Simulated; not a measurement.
# Residual resistivity of an alloy: Cu(111) with 4 layers of random Cu-Cr, 2x2, part 2 of 2

Wanted: resistance against the alloy's length, first Cu(111) with 4 layers of random Cu-Cr, 2x2.

unnamed code; plane-wave DFT, PBE, PAW files; ballistic transport by layer matching (Landauer), zero bias; PAW set soft_1.

So far. Step 3 (With 8 alloy layers): Over the solved energies the transmission per spin lies between 0.685 and 0.687, out of 3.21 channels of the lead on average (up to 3.21).

## Step 4: With 12 alloy layers

In 12 layers a share of 0.5 of the sites is given to Cr at random. A fresh draw is used; the growth of the resistance with length is what counts.

System of this step: Cu(111) with 12 layers of random Cu-Cr, 2x2. The cell holds 72 atoms: 48 Cu and 24 Cr. Cell: a = 5.112 Å, b = 5.112 Å, c = 37.568 Å, α = 90.0°, β = 90.0°, γ = 120.0°. It derives from Cu. Regions: lead, 24 atoms (24 Cu); scattering region, 48 atoms (24 Cr and 24 Cu). The structure is stacked along c, and the current runs across the ab planes.

Input file input.yaml:

```yaml
crystal:
  lattice:
    - [5.1123254594, 0.0, 0.0]
    - [-2.5561627297, 4.4274037203, 0.0]
    - [0.0, 0.0, 37.567766324]
  atoms:
    - { symbol: Cu, position: [0.0, 0.0, 0.0277777778] }
    - { symbol: Cu, position: [0.0, 0.5, 0.0277777778] }
    - { symbol: Cu, position: [0.5, 0.0, 0.0277777778] }
    - { symbol: Cu, position: [0.5, 0.5, 0.0277777778] }
    - { symbol: Cu, position: [0.1666666667, 0.3333333333, 0.0833333333] }
    - { symbol: Cu, position: [0.1666666667, 0.8333333333, 0.0833333333] }
    - { symbol: Cu, position: [0.6666666667, 0.3333333333, 0.0833333333] }
    - { symbol: Cu, position: [0.6666666667, 0.8333333333, 0.0833333333] }
    - { symbol: Cu, position: [0.3333333333, 0.1666666667, 0.1388888889] }
    - { symbol: Cu, position: [0.3333333333, 0.6666666667, 0.1388888889] }
    - { symbol: Cu, position: [0.8333333333, 0.1666666667, 0.1388888889] }
    - { symbol: Cu, position: [0.8333333333, 0.6666666667, 0.1388888889] }
    - { symbol: Cr, position: [0.0, 0.0, 0.1944444444] }
    - { symbol: Cu, position: [0.0, 0.5, 0.1944444444] }
    - { symbol: Cr, position: [0.5, 0.0, 0.1944444444] }
    - { symbol: Cr, position: [0.5, 0.5, 0.1944444444] }
    - { symbol: Cr, position: [0.1666666667, 0.3333333333, 0.25] }
    - { symbol: Cu, position: [0.1666666667, 0.8333333333, 0.25] }
    - { symbol: Cr, position: [0.6666666667, 0.3333333333, 0.25] }
    - { symbol: Cu, position: [0.6666666667, 0.8333333333, 0.25] }
    - { symbol: Cu, position: [0.3333333333, 0.1666666667, 0.3055555556] }
    - { symbol: Cu, position: [0.3333333333, 0.6666666667, 0.3055555556] }
    - { symbol: Cu, position: [0.8333333333, 0.1666666667, 0.3055555556] }
    - { symbol: Cu, position: [0.8333333333, 0.6666666667, 0.3055555556] }
    - { symbol: Cr, position: [0.0, 0.0, 0.3611111111] }
    - { symbol: Cr, position: [0.0, 0.5, 0.3611111111] }
    - { symbol: Cu, position: [0.5, 0.0, 0.3611111111] }
    - { symbol: Cu, position: [0.5, 0.5, 0.3611111111] }
    - { symbol: Cr, position: [0.1666666667, 0.3333333333, 0.4166666667] }
    - { symbol: Cr, position: [0.1666666667, 0.8333333333, 0.4166666667] }
    - { symbol: Cu, position: [0.6666666667, 0.3333333333, 0.4166666667] }
    - { symbol: Cu, position: [0.6666666667, 0.8333333333, 0.4166666667] }
    - { symbol: Cr, position: [0.3333333333, 0.1666666667, 0.4722222222] }
    - { symbol: Cr, position: [0.3333333333, 0.6666666667, 0.4722222222] }
    - { symbol: Cr, position: [0.8333333333, 0.1666666667, 0.4722222222] }
    - { symbol: Cr, position: [0.8333333333, 0.6666666667, 0.4722222222] }
    - { symbol: Cu, position: [0.0, 0.0, 0.5277777778] }
    - { symbol: Cr, position: [0.0, 0.5, 0.5277777778] }
    - { symbol: Cu, position: [0.5, 0.0, 0.5277777778] }
    - { symbol: Cr, position: [0.5, 0.5, 0.5277777778] }
    - { symbol: Cr, position: [0.1666666667, 0.3333333333, 0.5833333333] }
    - { symbol: Cr, position: [0.1666666667, 0.8333333333, 0.5833333333] }
    - { symbol: Cr, position: [0.6666666667, 0.3333333333, 0.5833333333] }
    - { symbol: Cu, position: [0.6666666667, 0.8333333333, 0.5833333333] }
    - { symbol: Cu, position: [0.3333333333, 0.1666666667, 0.6388888889] }
    - { symbol: Cu, position: [0.3333333333, 0.6666666667, 0.6388888889] }
    - { symbol: Cu, position: [0.8333333333, 0.1666666667, 0.6388888889] }
    - { symbol: Cr, position: [0.8333333333, 0.6666666667, 0.6388888889] }
    - { symbol: Cu, position: [0.0, 0.0, 0.6944444444] }
    - { symbol: Cu, position: [0.0, 0.5, 0.6944444444] }
    - { symbol: Cu, position: [0.5, 0.0, 0.6944444444] }
    - { symbol: Cu, position: [0.5, 0.5, 0.6944444444] }
    - { symbol: Cu, position: [0.1666666667, 0.3333333333, 0.75] }
    - { symbol: Cr, position: [0.1666666667, 0.8333333333, 0.75] }
    - { symbol: Cr, position: [0.6666666667, 0.3333333333, 0.75] }
    - { symbol: Cr, position: [0.6666666667, 0.8333333333, 0.75] }
    - { symbol: Cu, position: [0.3333333333, 0.1666666667, 0.8055555556] }
    - { symbol: Cu, position: [0.3333333333, 0.6666666667, 0.8055555556] }
    - { symbol: Cr, position: [0.8333333333, 0.1666666667, 0.8055555556] }
    - { symbol: Cr, position: [0.8333333333, 0.6666666667, 0.8055555556] }
    - { symbol: Cu, position: [0.0, 0.0, 0.8611111111] }
    - { symbol: Cu, position: [0.0, 0.5, 0.8611111111] }
    - { symbol: Cu, position: [0.5, 0.0, 0.8611111111] }
    - { symbol: Cu, position: [0.5, 0.5, 0.8611111111] }
    - { symbol: Cu, position: [0.1666666667, 0.3333333333, 0.9166666667] }
    - { symbol: Cu, position: [0.1666666667, 0.8333333333, 0.9166666667] }
    - { symbol: Cu, position: [0.6666666667, 0.3333333333, 0.9166666667] }
    - { symbol: Cu, position: [0.6666666667, 0.8333333333, 0.9166666667] }
    - { symbol: Cu, position: [0.3333333333, 0.1666666667, 0.9722222222] }
    - { symbol: Cu, position: [0.3333333333, 0.6666666667, 0.9722222222] }
    - { symbol: Cu, position: [0.8333333333, 0.1666666667, 0.9722222222] }
    - { symbol: Cu, position: [0.8333333333, 0.6666666667, 0.9722222222] }
kpoints:
  mp_grid: { grid: [5, 5, 1] }
hamiltonian:
  xc: pbe
  pseudopotentials: { kind: paw, paw: { folder: soft_1 } }
scf:
  occupations: { method: fermi_dirac, width: 0.1 }
output:
  transmission:
    leads: [[0, 4]]
    kmesh: [10, 10]
    e_range: [-0.05, 0.05]
    de: 0.05
  write_potential: true
  write_density: true
  volumetric_format: npy
```

The run is started by

```console
dft run input.yaml --threads 4 --pin off --max-ram 15360MiB --backend cpu --events-out ev --progress --plain --runs-dir out
```

Numbers of over 12 decimals in the logs are rounded to 6 here.

Output:

```text
[...]
Crystal: 72 atoms, lattice volume = 850.321 Å³
Basis set: ecut = 420 eV, 16727 PW (Γ)
Bands: 749, of which v1, the nominal top of the filled ones, is band 624 counted from 1 (623 counted from 0)
Symmetry: 1 space group operations
[...]
k-points: 13 of 25 (time reversal used)
[...]
SCF iter   1: F=—  HF=-399244.895005 eV  |F-HF|=—  |Δ(HF+E_count)|=         —  Δρ=6.51e-1  dr2=2.15e4  ethr=3.10e-3  ⟨swp⟩=4.5  Hψ=26070  notcnv=0  defer=153
[...]
SCF iter  19: F=-399058.130387 eV  HF=-399058.130387 eV  |F-HF|=5.29e-8  |Δ(HF+E_count)|=   2.43e-8  Δρ=7.41e-7  dr2=5.42e-8  ethr=8.01e-12  ⟨swp⟩=6.4  Hψ=27072  notcnv=0
SCF 1 converged in 19 iterations: F = -399058.130387 eV  dr2 = 5.42e-8
[...]
transmission: 298 of 2964 steps passed
transmission: 596 of 2964 steps passed
[...]
transmission: 2964 of 2964 steps passed
SCF converged after 19 iterations
Free energy (F): -399058.130387 eV
[...]
Internal energy: -399056.078436 eV  (E = F + TS)
E sigma→0 (E₀):  -399057.104411 eV
Entropy (-TS):   -2.051951 eV (-28.499 meV/atom)
Fermi energy:    17.226852 eV
[...]
--- Band table (eV; the first three rows and the last of 13) ---
  k-point 0: bands = [... 620 lower, 17.3585, 17.3756, 17.3891, 17.4265, 17.4530, 17.5442, 17.5496, 17.5668, ... 121 higher]
  k-point 1: bands = [... 620 lower, 17.1926, 17.2332, 17.2525, 17.2968, 17.3207, 17.3434, 17.3926, 17.4005, ... 121 higher]
  k-point 2: bands = [... 620 lower, 17.0401, 17.0887, 17.0968, 17.1329, 17.1399, 17.1718, 17.2174, 17.2591, ... 121 higher]
  k-point 12: bands = [... 620 lower, 17.1118, 17.1363, 17.1691, 17.2016, 17.2518, 17.2836, 17.3247, 17.3397, ... 121 higher]
--- Transmission ---
  basis      : 199 plane waves across, 57 finite elements along
  points     : 52, standing for a mesh of 10 x 10
[...]
channels       : 3.210000e0 a spin
[...]
junction   : crystal 0 to crystal 0, 0.70 to 36.18 Å
    transmission   : 5.584392e-1 a spin
[...]
```

It took 50 min on 4 threads of Arm Neoverse N1, shared host; peak memory 8.9 GiB.

Numbers from this step:

| Item | Value |
| --- | --- |
| free energy | -399058.1304 eV |
| energy at zero smearing | -399057.1044 eV |
| Fermi energy | 17.23 eV |
| transmission per spin nearest the Fermi level | 0.5584 |
| step of the lead's potential | 9.1 meV |

Per spin. Table of transmission, zone mean by energy, zero at the Fermi level:

```tsv
energy (eV)	transmission, zone mean
-0.0500	0.558
0.0000	0.558
0.0500	0.561
```

Over the solved energies the transmission per spin lies between 0.558 and 0.561, out of 3.21 channels of the lead on average (up to 3.21).

## Step 5: The fit

This step: plane-wave DFT, PBE, PAW files; ballistic transport by layer matching (Landauer), zero bias; residual resistivity from the slope of the area resistance, atoms on the host's lattice; PAW set soft_1.

Numbers from this step:

```yaml
resistivity: 134.0 µΩ cm
intercept: 1.008 fΩ m²
scatter_about_the_fit: 0.07135 fΩ m²
```

Resistance, by row:

```tsv
run	length (Å)	T	channels N	RA (fΩ m²)
n4	8.348	0.9777	3.203	2.076
n8	16.7	0.6864	3.21	3.346
n12	25.05	0.5593	3.21	4.313
```

Area resistance against length of the alloy:

```tsv
length of the alloy (Å)	area resistance (fΩ m²)
8.35	2.08
16.70	3.35
25.05	4.31
```

The area resistance goes from 2.1 to 4.3 fΩ m² between 8.3 and 25.0 Å, a slope of 134 µΩ cm.

By hand from the end points: (4.313 − 2.076) fΩ m² / (25.05 − 8.35) Å = 134 µΩ cm, since 1 fΩ m² per Å is 1000 µΩ cm.

## Step 6: What came out

```
resistivity from the slope  : 134 µΩ cm
area resistance over 8.35 Å : 2.08 fΩ m²
area resistance over 16.7 Å : 3.35 fΩ m²
area resistance over 25.0 Å : 4.31 fΩ m²
```

What this shows: The slope gives 134 µΩ cm. The points scatter by 0.071 fΩ m² about the line, with one random draw a length in a 2x2 cell, so the slope is a rough value. Read with a model of isotropic scattering on a spherical Fermi surface and the lead's 1.1×10¹⁵ S/m², this slope means a mean free path near 5.1 Å (a rough figure, since the alloy's own channel count differs); over these lengths the model's slope is within 3 % of its bulk resistivity, though a free path of a few ångströms strains the picture. The atoms sit on the host's lattice, so scattering by size misfit is left out. With 50 % of Cr, whose own structure is another, this is a hypothetical phase. The runs have no spin polarisation, although Cr can order magnetically, which would change the channels.

[Logs are printed without paths, hosts, clocks, repeated set-up lines and the standing remarks that a program may print on its own settings, such as how far it seeks lower states.]

[Hosts, paths, dates, database ids (printed as entryN), source tags and the programs' standing remarks are cut or masked in the printed files.]
